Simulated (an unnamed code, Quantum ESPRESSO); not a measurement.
# TmMg (Pm-3m): zone-centre phonons

Wanted: the vibrations of TmMg (Pm-3m) at Γ, by two programs.

Method: DFT PBEsol, scalar-relativistic, plane waves, PseudoDojo norm-conserving, 4f in core pseudopotentials, in Quantum ESPRESSO 7.5.

**1. The starting structure**

It takes space group Pm-3m (No. 221, cubic). The conventional cell has a = 3.749 Å, b = 3.749 Å, c = 3.749 Å, α = 90.00°, β = 90.00°, γ = 90.00°. Nearest to Tm lie 8 Mg at 3.25 Å. Nearest to Mg lie 8 Tm at 3.25 Å. Farther neighbours are not listed.

**2. A first look**

Before anything dear is run, a loose run with smearing shows whether this is a metal and how far the cell is from rest.

Input file probe.in:

```
&control
   calculation = 'scf'
   prefix = 'x'
   outdir = './tmp'
   pseudo_dir = './pseudo'
   tprnfor = .true.
   tstress = .true.
   verbosity = 'high'
/
&system
   ibrav = 1
   celldm(1) = 7.08458324
   nat = 2
   ntyp = 2
   ecutwfc = 76.0
   input_dft = 'pbesol'
   occupations = 'smearing'
   smearing = 'gaussian'
   degauss = 0.01
/
&electrons
   conv_thr = 1.0d-07
   mixing_beta = 0.7
   electron_maxstep = 100
/
ATOMIC_SPECIES
 Tm    168.9342  Tm.upf
 Mg     24.3050  Mg.upf
ATOMIC_POSITIONS crystal
 Tm     0.500000000   0.500000000   0.500000000
 Mg     0.000000000   0.000000000   0.000000000
K_POINTS automatic
 6 6 6 0 0 0
```

Started as:

```sh
OMP_NUM_THREADS=1 mpirun -n 4 pw.x -nk 4 -in probe.in > probe.out
```

Log:

```text
[banners, grids, parts of the stress and lines that vanish by symmetry left out]
Program PWSCF v.7.5
     IMPORTANT: XC functional enforced from input :
     Exchange-correlation= PBESOL
                           (   1   4  10   8   0   0   0)
[...]
kinetic-energy cutoff     =      76.0000  Ry
     charge density cutoff     =     304.0000  Ry
     scf convergence threshold =      1.0E-07
[...]
Exchange-correlation= PBESOL
                           (   1   4  10   8   0   0   0)
[...]
48 Sym. Ops., with inversion, found
[...]
(     0          1          0      )
                  (     0          0          1      )
[...]
(  0.0000000  1.0000000  0.0000000 )
                  (  0.0000000  0.0000000  1.0000000 )
[...]
(     0         -1          0      )
[...]
(  0.0000000 -1.0000000  0.0000000 )
[...]
(     0          0          1      )
                  (     1          0          0      )
[...]
( -1.0000000  0.0000000  0.0000000 )
                  (  0.0000000  1.0000000  0.0000000 )
[...]
number of k points=    20  Gaussian smearing, width (Ry)=  0.0100
[...]
End of self-consistent calculation
[...]
the Fermi energy is     7.9913 ev
!    total energy              =    -210.12277523 Ry
[...]
convergence has been achieved in   6 iterations
[...]
atom    1 type  1   force =     0.00000000    0.00000000    0.00000000
     atom    2 type  2   force =     0.00000000    0.00000000    0.00000000
[...]
Total force =     0.000000     Total SCF correction =     0.000000
[...]
total   stress  (Ry/bohr**3)                   (kbar)     P=      -20.68
[...]
XML data file, charge density, pseudopotentials, collected wavefunctions

   JOB DONE.
```

The job ended after 4.1 s (4 MPI ranks of Arm Neoverse V1, shared host; 16 s of CPU time).

Read from the output:

```yaml
volume_per_atom: 26.35 Å³
pressure: -2.068 GPa
gap_on_the_k_mesh: 0 eV
```

No gap opens on this mesh, so smearing is kept; the start stands at -2.1 GPa.

**3. Relaxation**

The harmonic expansion starts where the forces on the atoms vanish, and stress shifts the frequencies, so cell and atoms are relaxed with tight thresholds.

Input file relax.in:

```
&control
   calculation = 'vc-relax'
   prefix = 'x'
   outdir = './tmp'
   pseudo_dir = './pseudo'
   tprnfor = .true.
   tstress = .true.
   forc_conv_thr = 2.0d-05
   etot_conv_thr = 1.0d-07
   nstep = 40
/
&system
   ibrav = 1
   celldm(1) = 7.08458324
   nat = 2
   ntyp = 2
   ecutwfc = 76.0
   input_dft = 'pbesol'
   occupations = 'smearing'
   smearing = 'mv'
   degauss = 0.02
/
&electrons
   conv_thr = 1.0d-11
   mixing_beta = 0.7
   electron_maxstep = 100
/
&ions
/
&cell
   press_conv_thr = 0.2
/
ATOMIC_SPECIES
 Tm    168.9342  Tm.upf
 Mg     24.3050  Mg.upf
ATOMIC_POSITIONS crystal
 Tm     0.500000000   0.500000000   0.500000000
 Mg     0.000000000   0.000000000   0.000000000
K_POINTS automatic
 8 8 8 0 0 0
```

Started as:

```sh
OMP_NUM_THREADS=1 mpirun -n 4 pw.x -nk 4 -in relax.in > relax.out
```

Log:

```text
[banners, grids, parts of the stress and lines that vanish by symmetry left out]
[banner, memory and clock lines left out]
Program PWSCF v.7.5

[...]
Exchange-correlation= PBESOL
                           (   1   4  10   8   0   0   0)
[...]
kinetic-energy cutoff     =      76.0000  Ry
     charge density cutoff     =     304.0000  Ry
     scf convergence threshold =      1.0E-11
[...]
energy convergence thresh.=      1.0E-07
     force convergence thresh. =      2.0E-05
     press convergence thresh. =      2.0E-01
     Exchange-correlation= PBESOL
                           (   1   4  10   8   0   0   0)
[...]
48 Sym. Ops., with inversion, found
[...]
number of k points=    35  Marzari-Vanderbilt smearing, width (Ry)=  0.0200
[...]
End of self-consistent calculation
[...]
the Fermi energy is     8.0566 ev
!    total energy              =    -210.12108888 Ry
[...]
convergence has been achieved in   9 iterations
[...]
atom    1 type  1   force =     0.00000000    0.00000000    0.00000000
     atom    2 type  2   force =     0.00000000    0.00000000    0.00000000
     Total force =     0.000000     Total SCF correction =     0.000000
[...]
total   stress  (Ry/bohr**3)                   (kbar)     P=      -21.61
[...]
number of bfgs steps    =   0
[...]
CELL_PARAMETERS (alat=  7.08458324)
[...]
ATOMIC_POSITIONS (crystal)
Tm               0.5000000000        0.5000000000        0.5000000000
Mg               0.0000000000        0.0000000000        0.0000000000
[...]
New effective cutoffs (rho, wfc):  305.85   76.54
[...]
End of self-consistent calculation
[...]
the Fermi energy is     8.1658 ev
!    total energy              =    -210.12159549 Ry
[...]
convergence has been achieved in   5 iterations
[...]
atom    1 type  1   force =     0.00000000    0.00000000    0.00000000
     atom    2 type  2   force =     0.00000000    0.00000000    0.00000000
     Total force =     0.000000     Total SCF correction =     0.000000
[...]
total   stress  (Ry/bohr**3)                   (kbar)     P=      -16.54
[...]
number of bfgs steps    =   1
[...]
CELL_PARAMETERS (alat=  7.08458324)
[...]
ATOMIC_POSITIONS (crystal)
Tm               0.5000000000        0.5000000000        0.5000000000
Mg               0.0000000000        0.0000000000        0.0000000000
[...]
New effective cutoffs (rho, wfc):  309.26   77.39
[...]
End of self-consistent calculation
[...]
the Fermi energy is     8.3325 ev
!    total energy              =    -210.12209474 Ry
[...]
convergence has been achieved in   7 iterations
[...]
atom    1 type  1   force =     0.00000000    0.00000000    0.00000000
     atom    2 type  2   force =     0.00000000    0.00000000    0.00000000
     Total force =     0.000000     Total SCF correction =     0.000000
[...]
total   stress  (Ry/bohr**3)                   (kbar)     P=       -8.71
[...]
number of bfgs steps    =   2
[...]
CELL_PARAMETERS (alat=  7.08458324)
[...]
ATOMIC_POSITIONS (crystal)
[...]
New effective cutoffs (rho, wfc):  313.03   78.33
[...]
End of self-consistent calculation
[...]
the Fermi energy is     8.5176 ev
!    total energy              =    -210.12227735 Ry
[...]
convergence has been achieved in   7 iterations
[...]
atom    1 type  1   force =     0.00000000    0.00000000    0.00000000
     atom    2 type  2   force =     0.00000000    0.00000000    0.00000000
     Total force =     0.000000     Total SCF correction =     0.000000
[...]
total   stress  (Ry/bohr**3)                   (kbar)     P=        0.16
[...]
number of bfgs steps    =   3
[...]
CELL_PARAMETERS (alat=  7.08458324)
[...]
ATOMIC_POSITIONS (crystal)
[...]
New effective cutoffs (rho, wfc):  312.96   78.32
[...]
End of self-consistent calculation
[...]
the Fermi energy is     8.5142 ev
!    total energy              =    -210.12227741 Ry
[...]
convergence has been achieved in   5 iterations
[...]
atom    1 type  1   force =     0.00000000    0.00000000    0.00000000
     atom    2 type  2   force =     0.00000000    0.00000000    0.00000000
     Total force =     0.000000     Total SCF correction =     0.000000
[...]
total   stress  (Ry/bohr**3)                   (kbar)     P=       -0.00
[...]
bfgs converged in   5 scf cycles and   4 bfgs steps
[...]
End of BFGS Geometry Optimization
     Final enthalpy           =    -210.1222774121 Ry
     File ./tmp/x.bfgs deleted, as requested
[...]
CELL_PARAMETERS (alat=  7.08458324)
[...]
ATOMIC_POSITIONS (crystal)
Tm               0.5000000000        0.5000000000        0.5000000000
Mg               0.0000000000        0.0000000000        0.0000000000
[...]
Final scf calculation at the relaxed structure.
[...]
kinetic-energy cutoff     =      76.0000  Ry
     charge density cutoff     =     304.0000  Ry
     scf convergence threshold =      1.0E-13
[...]
press convergence thresh. =      2.0E-01
     Exchange-correlation= PBESOL
                           (   1   4  10   8   0   0   0)
[...]
48 Sym. Ops., with inversion, found
[...]
number of k points=    35  Marzari-Vanderbilt smearing, width (Ry)=  0.0200
[...]
End of self-consistent calculation
[...]
the Fermi energy is     8.5144 ev
!    total energy              =    -210.12200247 Ry
[...]
convergence has been achieved in   9 iterations
[...]
atom    1 type  1   force =     0.00000000    0.00000000    0.00000000
     atom    2 type  2   force =     0.00000000    0.00000000    0.00000000
     Total force =     0.000000     Total SCF correction =     0.000000
[...]
total   stress  (Ry/bohr**3)                   (kbar)     P=       -2.03
[...]
XML data file, charge density, pseudopotentials, collected wavefunctions
```

The job ended after 35 s (4 MPI ranks; 2.3 min of CPU time).

Relaxation path:

```tsv
step	energy less that of the first step (eV)	largest force (eV/Å)	pressure (GPa)	volume (Å³)
1	0.0000	0.0000	-2.16	52.69
2	-0.0069	0.0000	-1.65	52.11
3	-0.0137	0.0000	-0.87	51.25
4	-0.0162	0.0000	0.02	50.33
5	-0.0162	0.0000	0.00	50.35
6	-0.0124	0.0000	-0.20	50.35
```

```tsv
conventional cell, symmetrised	before	after	change
a (Å)	3.749	3.693	-1.5 %
b (Å)	3.749	3.693	-1.5 %
c (Å)	3.749	3.693	-1.5 %
volume (Å³/atom)	26.35	25.17	-4.4 %
```

The relaxed structure:

```
CELL_PARAMETERS angstrom
3.69256 0.00000 0.00000
0.00000 3.69256 0.00000
0.00000 0.00000 3.69256
ATOMIC_POSITIONS crystal
Tm 0.50000 0.50000 0.50000
Mg 0.00000 0.00000 0.00000
```

The last row of the table of steps is pw.x's closing run on a basis chosen anew for the final cell, so its energy can jump.

This step gave:

| Property | Result |
| --- | --- |
| volume per atom | 25.17 Å³ |
| pressure | -0.2030 GPa |

The volume changes by -4.4 % from the cell with which this run began.

**4. Relaxing the cell and atoms**

A variable-cell run keeps the plane waves of its start, so its end shows a stress on a fresh basis; a second run from that cell removes it.

relax.in, as its differences from that of step 3:

```diff
@@ -13,3 +13,3 @@
    ibrav = 1
-   celldm(1) = 7.08458324
+   celldm(1) = 6.97793555
    nat = 2
```

Log:

```text
[banners, grids, parts of the stress and lines that vanish by symmetry left out]
[banner, memory and clock lines left out]
Program PWSCF v.7.5

[...]
Exchange-correlation= PBESOL
                           (   1   4  10   8   0   0   0)
[...]
kinetic-energy cutoff     =      76.0000  Ry
     charge density cutoff     =     304.0000  Ry
     scf convergence threshold =      1.0E-11
[...]
energy convergence thresh.=      1.0E-07
     force convergence thresh. =      2.0E-05
     press convergence thresh. =      2.0E-01
     Exchange-correlation= PBESOL
                           (   1   4  10   8   0   0   0)
[...]
48 Sym. Ops., with inversion, found
[...]
number of k points=    35  Marzari-Vanderbilt smearing, width (Ry)=  0.0200
[...]
End of self-consistent calculation
[...]
the Fermi energy is     8.5144 ev
!    total energy              =    -210.12200247 Ry
[...]
convergence has been achieved in   9 iterations
[...]
atom    1 type  1   force =     0.00000000    0.00000000    0.00000000
     atom    2 type  2   force =     0.00000000    0.00000000    0.00000000
     Total force =     0.000000     Total SCF correction =     0.000000
[...]
total   stress  (Ry/bohr**3)                   (kbar)     P=       -2.03
[...]
number of bfgs steps    =   0
[...]
CELL_PARAMETERS (alat=  6.97793555)
[...]
ATOMIC_POSITIONS (crystal)
Tm               0.5000000000        0.5000000000        0.5000000000
Mg               0.0000000000        0.0000000000        0.0000000000
[...]
New effective cutoffs (rho, wfc):  303.44   76.04
[...]
End of self-consistent calculation
[...]
the Fermi energy is     8.5250 ev
!    total energy              =    -210.12200669 Ry
[...]
convergence has been achieved in   4 iterations
[...]
atom    1 type  1   force =     0.00000000    0.00000000    0.00000000
     atom    2 type  2   force =     0.00000000    0.00000000    0.00000000
     Total force =     0.000000     Total SCF correction =     0.000000
[...]
total   stress  (Ry/bohr**3)                   (kbar)     P=       -1.49
[...]
number of bfgs steps    =   1
[...]
CELL_PARAMETERS (alat=  6.97793555)
[...]
ATOMIC_POSITIONS (crystal)
Tm               0.5000000000        0.5000000000        0.5000000000
Mg               0.0000000000        0.0000000000        0.0000000000
[...]
New effective cutoffs (rho, wfc):  303.76   76.12
[...]
End of self-consistent calculation
[...]
the Fermi energy is     8.5410 ev
!    total energy              =    -210.12201056 Ry
[...]
convergence has been achieved in   6 iterations
[...]
atom    1 type  1   force =     0.00000000    0.00000000    0.00000000
     atom    2 type  2   force =     0.00000000    0.00000000    0.00000000
     Total force =     0.000000     Total SCF correction =     0.000000
[...]
total   stress  (Ry/bohr**3)                   (kbar)     P=       -0.67
[...]
number of bfgs steps    =   2
[...]
CELL_PARAMETERS (alat=  6.97793555)
[...]
ATOMIC_POSITIONS (crystal)
[...]
New effective cutoffs (rho, wfc):  304.02   76.18
[...]
End of self-consistent calculation
[...]
the Fermi energy is     8.5543 ev
!    total energy              =    -210.12201156 Ry
[...]
convergence has been achieved in   5 iterations
[...]
atom    1 type  1   force =     0.00000000    0.00000000    0.00000000
     atom    2 type  2   force =     0.00000000    0.00000000    0.00000000
     Total force =     0.000000     Total SCF correction =     0.000000
[...]
total   stress  (Ry/bohr**3)                   (kbar)     P=        0.00
[...]
number of bfgs steps    =   3
[...]
small trust_radius: resetting bfgs history
[...]
CELL_PARAMETERS (alat=  6.97793555)
[...]
ATOMIC_POSITIONS (crystal)
[...]
New effective cutoffs (rho, wfc):  304.02   76.18
[...]
End of self-consistent calculation
[...]
the Fermi energy is     8.5543 ev
!    total energy              =    -210.12201156 Ry
[...]
convergence has been achieved in   2 iterations
[...]
atom    1 type  1   force =     0.00000000    0.00000000    0.00000000
     atom    2 type  2   force =     0.00000000    0.00000000    0.00000000
     Total force =     0.000000     Total SCF correction =     0.000000
[...]
total   stress  (Ry/bohr**3)                   (kbar)     P=        0.00
[...]
bfgs converged in   5 scf cycles and   4 bfgs steps
[...]
End of BFGS Geometry Optimization
     Final enthalpy           =    -210.1220115562 Ry
     File ./tmp/x.bfgs deleted, as requested
[...]
CELL_PARAMETERS (alat=  6.97793555)
[...]
ATOMIC_POSITIONS (crystal)
Tm               0.5000000000        0.5000000000        0.5000000000
Mg               0.0000000000        0.0000000000        0.0000000000
[...]
Final scf calculation at the relaxed structure.
[...]
kinetic-energy cutoff     =      76.0000  Ry
     charge density cutoff     =     304.0000  Ry
     scf convergence threshold =      1.0E-13
[...]
press convergence thresh. =      2.0E-01
     Exchange-correlation= PBESOL
                           (   1   4  10   8   0   0   0)
[...]
48 Sym. Ops., with inversion, found
[...]
number of k points=    35  Marzari-Vanderbilt smearing, width (Ry)=  0.0200
[...]
End of self-consistent calculation
[...]
the Fermi energy is     8.5543 ev
!    total energy              =    -210.12197811 Ry
[...]
convergence has been achieved in   9 iterations
[...]
atom    1 type  1   force =     0.00000000    0.00000000    0.00000000
     atom    2 type  2   force =     0.00000000    0.00000000    0.00000000
     Total force =     0.000000     Total SCF correction =     0.000000
[...]
total   stress  (Ry/bohr**3)                   (kbar)     P=       -0.23
[...]
XML data file, charge density, pseudopotentials, collected wavefunctions
```

The job ended after 30 s (4 MPI ranks; 2 min of CPU time).

Relaxation path:

```tsv
step	energy less that of the first step (eV)	largest force (eV/Å)	pressure (GPa)	volume (Å³)
1	0.0000	0.0000	-0.20	50.35
2	-0.0001	0.0000	-0.15	50.30
3	-0.0001	0.0000	-0.07	50.22
4	-0.0001	0.0000	0.00	50.15
5	-0.0001	0.0000	0.00	50.15
6	0.0003	0.0000	-0.02	50.15
```

```tsv
conventional cell, symmetrised	before	after	change
a (Å)	3.693	3.688	-0.1 %
b (Å)	3.693	3.688	-0.1 %
c (Å)	3.693	3.688	-0.1 %
volume (Å³/atom)	25.17	25.08	-0.4 %
```

The relaxed structure:

```
CELL_PARAMETERS angstrom
3.68780 0.00000 0.00000
0.00000 3.68780 0.00000
0.00000 0.00000 3.68780
ATOMIC_POSITIONS crystal
Tm 0.50000 0.50000 0.50000
Mg 0.00000 0.00000 0.00000
```

The last row of the table of steps is pw.x's closing run on a basis chosen anew for the final cell, so its energy can jump.

Read from the output:

- volume per atom: 25.08 Å³
- pressure: -0.02300 GPa

The volume changes by -0.4 % from the cell with which this run began.

**5. Ground state**

The response is built on this ground state, so it is converged far tighter than an energy would need. Smearing stays on, as the first look found no gap above 0.3 eV.

Input file scf.in:

```
&control
   calculation = 'scf'
   prefix = 'x'
   outdir = './tmp'
   pseudo_dir = './pseudo'
   tprnfor = .true.
   tstress = .true.
/
&system
   ibrav = 1
   celldm(1) = 6.96892826
   nat = 2
   ntyp = 2
   ecutwfc = 76.0
   input_dft = 'pbesol'
   occupations = 'smearing'
   smearing = 'mv'
   degauss = 0.02
/
&electrons
   conv_thr = 1.0d-12
   mixing_beta = 0.7
   electron_maxstep = 100
/
ATOMIC_SPECIES
 Tm    168.9342  Tm.upf
 Mg     24.3050  Mg.upf
ATOMIC_POSITIONS crystal
 Tm     0.500000000   0.500000000   0.500000000
 Mg     0.000000000   0.000000000   0.000000000
K_POINTS automatic
 8 8 8 0 0 0
```

Started as:

```sh
OMP_NUM_THREADS=1 mpirun -n 4 pw.x -nk 4 -in scf.in > scf.out
```

Log:

```text
[banners, grids, parts of the stress and lines that vanish by symmetry left out]
[banner, memory and clock lines left out]
Program PWSCF v.7.5

[...]
Exchange-correlation= PBESOL
                           (   1   4  10   8   0   0   0)
[...]
kinetic-energy cutoff     =      76.0000  Ry
     charge density cutoff     =     304.0000  Ry
     scf convergence threshold =      1.0E-12
[...]
Exchange-correlation= PBESOL
                           (   1   4  10   8   0   0   0)
[...]
48 Sym. Ops., with inversion, found
[...]
number of k points=    35  Marzari-Vanderbilt smearing, width (Ry)=  0.0200
[...]
End of self-consistent calculation
[...]
the Fermi energy is     8.5543 ev
!    total energy              =    -210.12197811 Ry
[...]
convergence has been achieved in   9 iterations
[...]
atom    1 type  1   force =     0.00000000    0.00000000    0.00000000
     atom    2 type  2   force =     0.00000000    0.00000000    0.00000000
     Total force =     0.000000     Total SCF correction =     0.000000
[...]
total   stress  (Ry/bohr**3)                   (kbar)     P=       -0.23
[...]
XML data file, charge density, pseudopotentials, collected wavefunctions
```

Run time: 8.3 s. Hardware: 4 MPI ranks.

The cell stands at -0.023 GPa, close enough for phonons.

(Part 1 of 3 ends here.)

[Host names and launcher messages were left out of these logs when they were recorded.]

[Logs are printed without paths, hosts, clocks, repeated set-up lines and the standing remarks that a program may print on its own settings, such as how far it seeks lower states.]

[Hosts, paths, dates, database ids (printed as entryN), source tags and the programs' standing remarks are cut or masked in the printed files.]
